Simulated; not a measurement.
# Phonons of CuGeW in the AlB2 type, part 2 of 3

The plan: relax CuGeW in the AlB2 type, check its phonons, and, if the lattice is stable, compute its Eliashberg function and ρ(T).

DFT PBEsol, scalar-relativistic, plane waves, PAW; PAW set soft_1.

So far. Step 3 (Relaxing cell and atoms): The largest force is now zero by symmetry and the largest stress component 0.022 GPa. Step 4 (Tight relaxation): The largest force is now zero by symmetry and the largest stress component 0.0026 GPa, small enough for phonons. The relaxed cell has a = 4.200, c = 2.695 Å (conventional setting).

The structure was built from a prototype and need not be the compound's stable phase.

## 5. Phonons: q 2×2×2, k 4×4×6

Couplings are defined for a stable lattice alone, so phonons come first.

File input.yaml:

```yaml
crystal:
  lattice:
    - [4.2001971388, 0.0, 0.0]
    - [-2.1000985694, 3.6374774231, 0.0]
    - [0.0, 0.0, 2.6953232195]
  atoms:
    - { symbol: W, position: [0.0, 0.0, 0.0] }
    - { symbol: Ge, position: [0.3333333333, 0.6666666667, 0.5] }
    - { symbol: Cu, position: [0.6666666667, 0.3333333333, 0.5] }
kpoints:
  mp_grid: { grid: [4, 4, 6] }
hamiltonian:
  xc: pbesol
  pseudopotentials: { kind: paw, paw: { folder: soft_1 }, xc_functional: pbe }
scf:
  occupations: { method: methfessel_paxton, width: 0.2 }
output:
  eigenvalues: true
phonons:
  method: dfpt
  qmesh: [2, 2, 2]
  temperatures: { t_max: 1000, t_step: 50 }
  qpath:
    path:
      - [[0.0, 0.0, 0.0], [0.5, 0.0, 0.0], [0.33333333, 0.33333333, 0.0], [0.0, 0.0, 0.0], [0.0, 0.0, 0.5], [0.5, 0.0, 0.5], [0.33333333, 0.33333333, 0.5], [0.0, 0.0, 0.5]]
      - [[0.5, 0.0, 0.5], [0.5, 0.0, 0.0]]
      - [[0.33333333, 0.33333333, 0.5], [0.33333333, 0.33333333, 0.0]]
    npoints: 10
```

Command:

```console
dft run input.yaml --threads 4 --pin off --max-ram 12288MiB --backend cpu --events-out ev --progress --plain --runs-dir out
```

Numbers of over 12 decimals in the logs are rounded to 6 here.

Output:

```text
[...]
Crystal: 3 atoms, lattice volume = 41.179 Å³
Basis set: ecut = 420 eV, 795 PW (Γ), exchange–correlation on 60×60×40 points (8 copies of the dense FFT grid, shifted against one another)
Bands: 29, of which v1, the nominal top of the filled ones, is band 24 counted from 1 (23 counted from 0)
Symmetry: 12 space group operations
k-points: 16 of 96 (time reversal used)
[...]
SCF iter   1: F=—  HF=-21099.984180 eV  |F-HF|=—  |Δ(HF+E_count)|=         —  Δρ=1.47e-1  dr2=6.02e0  ethr=3.10e-3  ⟨swp⟩=4.0  Hψ=1572  notcnv=0
[...]
SCF iter  11: F=-21099.011527 eV  HF=-21099.011527 eV  |F-HF|=0.00e0  |Δ(HF+E_count)|=    0.00e0  S|Δr|=    0.00e0  Δρ=1.03e-7  dr2=2.32e-12  ethr=1.00e-12  ⟨swp⟩=7.7  Hψ=1978  notcnv=0
SCF 1 converged in 11 iterations: F = -21099.011527 eV  dr2 = 2.32e-12
[...]
phonons: the bands overlap, so this run is a metal and interpolates without the dipole-dipole term. If the crystal is really an insulator or semiconductor, its LO-TO splitting is missing
NSCF: frozen V_eff on 16 k-points
[...]
DFPT response loops at q = (0, 0, 0) (fractional): preconditioner auto → Kerker (q_TF=auto, 2.789 Å⁻¹) (partly filled bands, converged f_vac=0.000); β = 1.00, the filter's whole step (`scf.mixing.beta` (0.50) is not read by the response loops under this deck's `scf.mixing.preconditioner`; to damp them name `kerker` or `kerker_dos`, under which they read `scf.mixing.beta`, and type it under 1.00, their step now; both keys bind the ground state too); Broyden in place of MSR1
[...]
SCF converged after 11 iterations
Stability not checked: this state was not tested for a lower state beside it, because cold or Methfessel-Paxton smearing, or corrected tetrahedra, fill the levels in a way that the test cannot read (fill_not_monotonic; see scf.lower_state_search)
Free energy (F): -21099.011527 eV
[...]
Internal energy: -21099.009657 eV  (E = F + TS)
E sigma→0 (E₀):  -21099.011059 eV
Entropy (-TS):   -0.001870 eV (-0.623 meV/atom)
Fermi energy:    19.012355 eV
[...]
--- Band table (eV; the first three rows and the last of 16) ---
  k-point 0: bands = [... 20 lower, 15.6421, 15.6421, 18.8046, 21.2236, 21.2236, 21.4490, 21.4490, 25.1170, ... 1 higher]
  k-point 1: bands = [... 20 lower, 16.2609, 16.3277, 18.9636, 18.9636, 19.0671, 21.9172, 23.8135, 23.8135, ... 1 higher]
  k-point 2: bands = [... 20 lower, 17.3398, 17.3398, 17.6980, 17.6980, 20.0511, 21.5889, 22.5874, 22.5874, ... 1 higher]
  k-point 15: bands = [... 20 lower, 16.1989, 16.7406, 16.8422, 19.5498, 20.3004, 20.6688, 22.3450, 23.2357, ... 1 higher]
--- Phonons (Γ-DFPT): 6 representative perturbations + reference (Σ response iterations 20) ---
  ASR residual: 7.858e-5 → 0.000e0 eV/Å²; symmetrization residual: 1.470e-5 eV/Å²
  ASR residual per site (eV/Å²): 5.23e-5 7.86e-5 1.68e-5
  Γ frequencies (cm⁻¹): 0.00 0.00 0.00 93.59 124.14 166.00 166.00 241.22 241.22
--- Phonons (arbitrary-q DFPT): 4 irreducible q on the 2×2×2 mesh ---
  q = [0.0000, 0.0000, 0.0000] (star 1, of the zone-centre solve; hermiticity 3.00e-6, symmetrization 1.04e-12): -0.00 -0.00 0.00 93.59 124.14 166.00 166.00 241.22 241.22
  q = [0.0000, 0.0000, -0.5000] (star 1, 6 solved perturbations in 132 linear systems a pass and spin channel, the states on 28 of 96 k-point pairs; hermiticity 1.61e-6, symmetrization 4.23e-9): 130.60 130.85 130.85 140.65 140.65 167.24 213.62 239.77 239.77
  q = [0.0000, -0.5000, 0.0000] (star 3, 9 solved perturbations on 28 of 96 k-point pairs; hermiticity 2.10e-6, symmetrization 6.04e-14): 50.84 70.06 96.53 105.69 118.89 130.73 177.32 222.05 259.76
[...]
sum rule: each row above includes the acoustic sum rule's correction from the zone centre's row sums; it moved no ω² by more than (0.54 cm⁻¹)²
  mesh force constants: q→R imaginary residual 2.84e-17; ASR residual 7.858e-5 → 0.000e0 eV/Å²; symmetrization residual 8.882e-15 eV/Å²
  interpolated dispersion: 93 rows × 9 modes
  density of states and harmonic sums: on the 18×18×24 q-mesh, interpolated from the force constants of a 2×2×2 supercell (no non-analytic term)
  largest difference from the sums on the solved wave vectors: F 1.95e-1 eV, S 2.64e-4 and C_V 6.90e-5 eV/K
  zero-point energy: 0.080007 eV/cell   skipped modes (ω ≤ 0): 162, of them read as no rigid motion or as one in doubt: 159 (3.251e-1 modes/cell left out, lowest -77.98 cm⁻¹)   left out of the sums: 3.62e-2 of the cell's modes: C_V's classical limit lies that fraction below 3 k_B per atom; for a crystal, a wire or a layer, F and S can be off by more, and a phonons.interpolated_qmesh denser along its periods is the remedy for the sampling
```

The job ended after 28 s (4 threads of Arm Neoverse V2, shared host; peak memory 0.54 GiB).

Numbers from this step:

- share of imaginary modes in the plain interpolation between solved wavevectors: 0.0362
- highest frequency, solved or plainly interpolated: 264 cm⁻¹

Solved on the 2×2×2 mesh alone; all other wavevectors are interpolated. Phonon branches along the path, in cm⁻¹:

| point | branch 1 | branch 2 | branch 3 | branch 4 | branch 5 | branch 6 | branch 7 | branch 8 | branch 9 |
| --- | --- | --- | --- | --- | --- | --- | --- | --- | --- |
| Γ | 0 | 0 | 0 | 94 | 124 | 166 | 166 | 241 | 241 |
| halfway | 35 | 50 | 93 | 95 | 123 | 148 | 152 | 238 | 252 |
| M | 51 | 70 | 96 | 106 | 119 | 131 | 177 | 222 | 260 |
| halfway | 57 | 76 | 94 | 98 | 118 | 123 | 191 | 222 | 256 |
| K | 65 | 87 | 88 | 89 | 116 | 118 | 212 | 214 | 252 |
| halfway | 40 | 57 | 93 | 102 | 122 | 142 | 156 | 238 | 252 |
| Γ | 0 | 0 | 0 | 94 | 124 | 166 | 166 | 241 | 241 |
| halfway | 80 | 80 | 109 | 134 | 161 | 161 | 166 | 240 | 240 |
| A | 131 | 131 | 131 | 141 | 141 | 167 | 214 | 240 | 240 |
| halfway | 80 | 91 | 123 | 133 | 138 | 184 | 214 | 236 | 244 |
| L | -59 | -26 | 125 | 130 | 144 | 174 | 213 | 238 | 248 |
| halfway | -68 | -38 | 123 | 134 | 144 | 180 | 213 | 220 | 259 |
| H | -78 | -49 | 122 | 138 | 144 | 194 | 199 | 213 | 264 |
| halfway | 62 | 77 | 122 | 131 | 140 | 187 | 214 | 229 | 250 |
| A | 131 | 131 | 131 | 141 | 141 | 167 | 214 | 240 | 240 |
| jump to L | -59 | -26 | 125 | 130 | 144 | 174 | 213 | 238 | 248 |
| halfway | 34 | 45 | 110 | 128 | 132 | 165 | 179 | 229 | 254 |
| M | 51 | 70 | 96 | 106 | 119 | 131 | 177 | 222 | 260 |
| jump to H | -78 | -49 | 122 | 138 | 144 | 194 | 199 | 213 | 264 |
| halfway | -46 | 52 | 115 | 122 | 132 | 165 | 204 | 206 | 257 |
| K | 65 | 87 | 88 | 89 | 116 | 118 | 212 | 214 | 252 |

The phonon branches as a text plot (rows in cm⁻¹):

```
    257 |   **********                 *******     **************
    243 |***         ******************       *****
    228 |   *****  **                  *     **    ******
    214 |        **             ******************       *   ****
    200 |        *            **         **       **     *****
    186 |      **  *         *    ***   ** ****     *      **
    171 |*   **     *   ****    **   ***       **********
    157 | ***        ***    ****                     *
    143 |   *        **    *** ********************** *  *** *
    129 |********  ******** * ************ ************** *****
    114 |    ********      * * *  *       *    *    *  **********
    100 |********  *** **** ***    *          *      **       ***
     86 |  *     ******                       *        **      **
     72 |    **** * *      **       *        *        ***    **
     57 | * *  *** ***    *         *        *       *  *       *
     43 |  ****      ***   *                         ***       *
     29 | **          *****          *      *       *       *
     15 |*             ***                         **         *
      0 |*
    -14 |                             *           *        *
    -28 |                              *   *       *         *
    -42 |                            *  *** *     *      **
    -57 |                             **                    *
    -71 |                               ****             ***
         Γ    M   K      Γ       A    L   H     A|L     M|H     K
```

Lowest modes at the softest wavevector of the mesh. Modes at q = (0.500, 0.000, 0.500), with each element's share of the kinetic energy (negative means imaginary):

| mode | frequency (cm⁻¹) | W % | Ge % | Cu % |
| --- | --- | --- | --- | --- |
| 1 | -59.0 | 85 | 10 | 5 |
| 2 | -25.8 | 100 | 0 | 0 |
| 3 | 124.9 | 0 | 51 | 49 |
| 4 | 130.2 | 76 | 7 | 17 |
| 5 | 143.5 | 5 | 1 | 95 |
| 6 | 173.8 | 1 | 50 | 49 |

Displacements in mode 1 (-59.0 cm⁻¹), the largest set to 1, in the home cell:
```
W1  1.00 0.58 0.00
Ge2 0.00 0.00 0.62
Cu3 0.00 0.00 0.48
```

Displacements in mode 2 (-25.8 cm⁻¹), the largest set to 1, in the home cell:
```
W1  -0.58  1.00  0.00
Ge2  0.00  0.00  0.00
Cu3  0.00  0.00  0.00
```

Among the solved wavevectors the lowest mode, translations apart, is -59 cm⁻¹, imaginary.

## 6. Phonons: q 3×3×3, k 6×6×9

An imaginary mode on so few k-points may come from the sampling, so the phonons are repeated with another q and k mesh.

input.yaml: that of step 5 with these lines changed.

```diff
@@ -10,3 +10,3 @@
 kpoints:
-  mp_grid: { grid: [4, 4, 6] }
+  mp_grid: { grid: [6, 6, 9] }
 hamiltonian:
@@ -20,3 +20,3 @@
   method: dfpt
-  qmesh: [2, 2, 2]
+  qmesh: [3, 3, 3]
   temperatures: { t_max: 1000, t_step: 50 }
```

Output:

```text
[...]
Crystal: 3 atoms, lattice volume = 41.179 Å³
Basis set: ecut = 420 eV, 795 PW (Γ), exchange–correlation on 60×60×40 points (8 copies of the dense FFT grid, shifted against one another)
Bands: 29, of which v1, the nominal top of the filled ones, is band 24 counted from 1 (23 counted from 0)
Symmetry: 12 space group operations
k-points: 35 of 324 (time reversal used)
[...]
SCF iter   1: F=—  HF=-21099.992848 eV  |F-HF|=—  |Δ(HF+E_count)|=         —  Δρ=1.48e-1  dr2=6.10e0  ethr=3.10e-3  ⟨swp⟩=4.0  Hψ=3448  notcnv=0
[...]
SCF iter  11: F=-21099.031255 eV  HF=-21099.031255 eV  |F-HF|=3.64e-12  |Δ(HF+E_count)|=  2.18e-11  S|Δr|=    0.00e0  Δρ=1.10e-7  dr2=1.55e-12  ethr=1.00e-12  ⟨swp⟩=8.2  Hψ=4376  notcnv=0
SCF 1 converged in 11 iterations: F = -21099.031255 eV  dr2 = 1.55e-12
[...]
SCF converged after 11 iterations
[...]
Free energy (F): -21099.031255 eV
[...]
Internal energy: -21099.035111 eV  (E = F + TS)
E sigma→0 (E₀):  -21099.032219 eV
Entropy (-TS):   0.003856 eV (1.285 meV/atom)
Fermi energy:    18.963225 eV
[...]
--- Band table (eV; the first three rows and the last of 35) ---
  k-point 0: bands = [... 20 lower, 15.6353, 15.6353, 18.8030, 21.2457, 21.2457, 21.4433, 21.4433, 25.1318, ... 1 higher]
  k-point 1: bands = [... 20 lower, 16.0118, 16.0118, 18.9300, 19.6842, 19.6842, 23.0799, 23.0799, 23.3351, ... 1 higher]
  k-point 2: bands = [... 20 lower, 16.5715, 16.9987, 18.3728, 18.3728, 19.1700, 20.9345, 23.8842, 23.8842, ... 1 higher]
  k-point 34: bands = [... 20 lower, 16.3724, 16.6421, 17.2162, 19.6874, 20.1432, 20.7410, 21.2113, 23.2042, ... 1 higher]
[...]
ASR residual: 1.166e-4 → 0.000e0 eV/Å²; symmetrization residual: 7.777e-6 eV/Å²
  ASR residual per site (eV/Å²): 7.81e-5 1.17e-4 6.01e-5
  Γ frequencies (cm⁻¹): 0.00 0.00 0.00 83.43 124.48 173.10 173.10 250.30 250.30
--- Phonons (arbitrary-q DFPT): 6 irreducible q on the 3×3×3 mesh ---
[...]
interpolated dispersion: 93 rows × 9 modes
[...]
```

Wall time 2.5 min (4 threads); peak memory 0.9 GiB.

Numbers from this step:

| Quantity | Value |
| --- | --- |
| share of imaginary modes in the plain interpolation between solved wavevectors | 0.0024 |
| highest frequency, solved or plainly interpolated | 262 cm⁻¹ |

Solved on the 3×3×3 mesh alone; all other wavevectors are interpolated. The phonon branches at the labelled points (cm⁻¹):

| point | branch 1 | branch 2 | branch 3 | branch 4 | branch 5 | branch 6 | branch 7 | branch 8 | branch 9 |
| --- | --- | --- | --- | --- | --- | --- | --- | --- | --- |
| Γ | 0 | 0 | 0 | 83 | 124 | 173 | 173 | 250 | 250 |
| halfway | -9 | 53 | 86 | 92 | 124 | 147 | 158 | 244 | 257 |
| M | -27 | 68 | 92 | 102 | 122 | 128 | 179 | 229 | 262 |
| halfway | 40 | 73 | 90 | 98 | 115 | 120 | 194 | 227 | 259 |
| K | 68 | 80 | 87 | 89 | 105 | 118 | 213 | 218 | 257 |
| halfway | 22 | 60 | 87 | 97 | 123 | 137 | 163 | 243 | 257 |
| Γ | 0 | 0 | 0 | 83 | 124 | 173 | 173 | 250 | 250 |
| halfway | 84 | 84 | 109 | 145 | 162 | 162 | 167 | 243 | 243 |
| A | 128 | 129 | 129 | 141 | 141 | 186 | 220 | 236 | 236 |
| halfway | 117 | 123 | 131 | 139 | 146 | 193 | 216 | 235 | 243 |
| L | 102 | 116 | 124 | 158 | 160 | 176 | 214 | 238 | 249 |
| halfway | 99 | 116 | 125 | 159 | 162 | 181 | 214 | 221 | 258 |
| H | 96 | 116 | 127 | 159 | 167 | 190 | 204 | 214 | 262 |
| halfway | 113 | 122 | 130 | 140 | 149 | 195 | 215 | 228 | 249 |
| A | 128 | 129 | 129 | 141 | 141 | 186 | 220 | 236 | 236 |
| jump to L | 102 | 116 | 124 | 158 | 160 | 176 | 214 | 238 | 249 |
| halfway | 79 | 97 | 124 | 128 | 139 | 159 | 187 | 231 | 256 |
| M | -27 | 68 | 92 | 102 | 122 | 128 | 179 | 229 | 262 |
| jump to H | 96 | 116 | 127 | 159 | 167 | 190 | 204 | 214 | 262 |
| halfway | 85 | 87 | 117 | 136 | 138 | 162 | 206 | 215 | 258 |
| K | 68 | 80 | 87 | 89 | 105 | 118 | 213 | 218 | 257 |

The phonon branches as a text plot (rows in cm⁻¹):

```
    256 |****************              ******     ***************
    244 | ***        *** ******   *****      ***
    232 |    ****  **          *********     ************
    220 |        **             *********  *******           ****
    208 |        **            *         ***      *      ********
    196 |       *  *          *   ***     ******   **    **
    184 |      *    *        * ***   ** **      **   ****  **
    172 |*   **        *****  *        *  *       ***
    160 | ***        ***    **       ********     *      ***
    148 |             *     * ***   **      ***   ****     ***
    136 |   **       *    **     ****        *****  ***      *
    124 |*****************  * ***********************************
    112 |       ** *       * ***    ******** *    *  * ****  ****
    100 |   ***** ****    * **       ********     *****  * **  *
     88 |***************** *                        * *** *******
     76 |  *    *****                                   *    *
     64 | * **** **  *    * *                        *        ***
     52 |          *  **   *                          *
     40 | **    *   *     *
     28 |            * ***                             *
     15 |*            * **
      3 |***           **
     -9 |   *
    -21 |    ***                                        *
         Γ    M   K      Γ       A    L   H     A|L     M|H     K
```

Lowest modes at the softest wavevector of the mesh. The modes at q = (0.333, -0.333, 0.000) (shares of kinetic energy by element, %) (negative means imaginary):

| mode | frequency (cm⁻¹) | W % | Ge % | Cu % |
| --- | --- | --- | --- | --- |
| 1 | -17.7 | 78 | 6 | 16 |
| 2 | 62.5 | 50 | 42 | 7 |
| 3 | 88.5 | 34 | 57 | 9 |
| 4 | 103.4 | 90 | 1 | 9 |
| 5 | 123.0 | 15 | 1 | 84 |
| 6 | 136.6 | 14 | 48 | 38 |

Displacements in mode 1 (-17.7 cm⁻¹), the largest set to 1, in the home cell (x, y, z of the real part, then of the imaginary part):
```
W1   0.58  1.00  0.00  0.01  0.02  0.00
Ge2  0.15  0.26  0.00 -0.21 -0.36  0.00
Cu3  0.45  0.78  0.00  0.05  0.10  0.00
```

Displacements in mode 5 (123.0 cm⁻¹), the largest set to 1, in the home cell (x, y, z of the real part, then of the imaginary part):
```
W1   0.00  0.00 -0.23  0.00  0.00  0.10
Ge2  0.00  0.00  0.00  0.00  0.00 -0.09
Cu3  0.00  0.00  1.00  0.00  0.00  0.02
```

The modes has structure finer than the step of the table below, so its rows give means over 10 cm⁻¹, whole bins alone (the curve runs from -36.3 to 280 cm⁻¹). Peaks (cm⁻¹: height): Cu 124.7: 0.0523, 182.4: 0.0143, 234.1: 0.0237, 255.9: 0.0376; Ge 89.0: 0.0143, 126.7: 0.0313, 160.5: 0.0154, 182.4: 0.0166, 212.2: 0.0224, 234.1: 0.029, 255.9: 0.0388; W 49.2: 0.0105, 63.1: 0.0143, 100.9: 0.0404, 114.8: 0.0324, 188.3: 0.0132.

Phonopy on the run's constants, 15x15x21 mesh, Gaussian sigma 2.3 cm⁻¹. Modes against wavenumber; means over each step; values in 1/cm⁻¹/cell:

| wavenumber (cm⁻¹) | Cu | Ge | W |
| --- | --- | --- | --- |
| -30 | 2.1e-5 | 6.5e-7 | 1.0e-4 |
| -20 | 1.5e-4 | 1.6e-5 | 7.3e-4 |
| -10 | 1.4e-4 | 3.9e-5 | 6.6e-4 |
| 0 | 2.0e-4 | 1.1e-4 | 8.3e-4 |
| 10 | 3.8e-4 | 2.4e-4 | 0.00159 |
| 20 | 7.1e-4 | 5.6e-4 | 0.00282 |
| 30 | 0.00126 | 7.6e-4 | 0.00553 |
| 40 | 0.00112 | 8.4e-4 | 0.00483 |
| 50 | 0.00194 | 0.00164 | 0.00855 |
| 60 | 0.00220 | 0.00252 | 0.0101 |
| 70 | 0.00226 | 0.00473 | 0.0109 |
| 80 | 0.00315 | 0.00592 | 0.0148 |
| 90 | 0.00753 | 0.0121 | 0.0351 |
| 100 | 0.00950 | 0.00797 | 0.0390 |
| 110 | 0.00914 | 0.00952 | 0.0300 |
| 120 | 0.0295 | 0.0178 | 0.0245 |
| 130 | 0.0386 | 0.0240 | 0.0184 |
| 140 | 0.0289 | 0.0184 | 0.0196 |
| 150 | 0.0235 | 0.0106 | 0.0155 |
| 160 | 0.0169 | 0.0126 | 0.0120 |
| 170 | 0.00878 | 0.0105 | 0.00616 |
| 180 | 0.0116 | 0.0140 | 0.00850 |
| 190 | 0.0109 | 0.0129 | 0.0116 |
| 200 | 0.00426 | 0.0106 | 0.00320 |
| 210 | 0.00226 | 0.0174 | 0.00214 |
| 220 | 0.00458 | 0.0125 | 0.00151 |
| 230 | 0.0171 | 0.0240 | 0.00353 |
| 240 | 0.0185 | 0.0211 | 0.00225 |
| 250 | 0.0231 | 0.0242 | 0.00235 |
| 260 | 0.0216 | 0.0222 | 0.00320 |
| 270 | 2.1e-4 | 2.0e-4 | 4.2e-5 |

No LO-TO term; unit eigenvectors of the mass-weighted matrix. Modes at Γ, with each element's share of the kinetic energy:

| mode | frequency (cm⁻¹) | symmetry | W % | Ge % | Cu % |
| --- | --- | --- | --- | --- | --- |
| 1 | 0.0 | unnamed | 57 | 23 | 20 |
| 2 | 0.0 | unnamed | 57 | 23 | 20 |
| 3 | 0.0 | unnamed | 57 | 23 | 20 |
| 4 | 83.4 | A2'' | 17 | 77 | 6 |
| 5 | 124.5 | A2'' | 26 | 0 | 74 |
| 6 | 173.1 | E' | 42 | 20 | 38 |
| 7 | 173.1 | E' | 42 | 20 | 38 |
| 8 | 250.3 | E' | 1 | 57 | 42 |
| 9 | 250.3 | E' | 1 | 57 | 42 |

Displacements in mode 4 (83.4 cm⁻¹), the largest set to 1:
```
W1   0.00  0.00 -0.29
Ge2  0.00  0.00  1.00
Cu3  0.00  0.00 -0.30
```

Displacements in mode 6 (173.1 cm⁻¹), the largest set to 1:
```
W1   0.00  0.62  0.00
Ge2  0.00 -0.68  0.00
Cu3  0.00 -1.00  0.00
```

Among the solved wavevectors the lowest mode, translations apart, is -17.7 cm⁻¹, imaginary.

(Part 2 of 3 ends here.)

[Logs are printed without paths, hosts, clocks, repeated set-up lines and the standing remarks that a program may print on its own settings, such as how far it seeks lower states.]

[Hosts, paths, dates, database ids (printed as entryN), source tags and the programs' standing remarks are cut or masked in the printed files.]
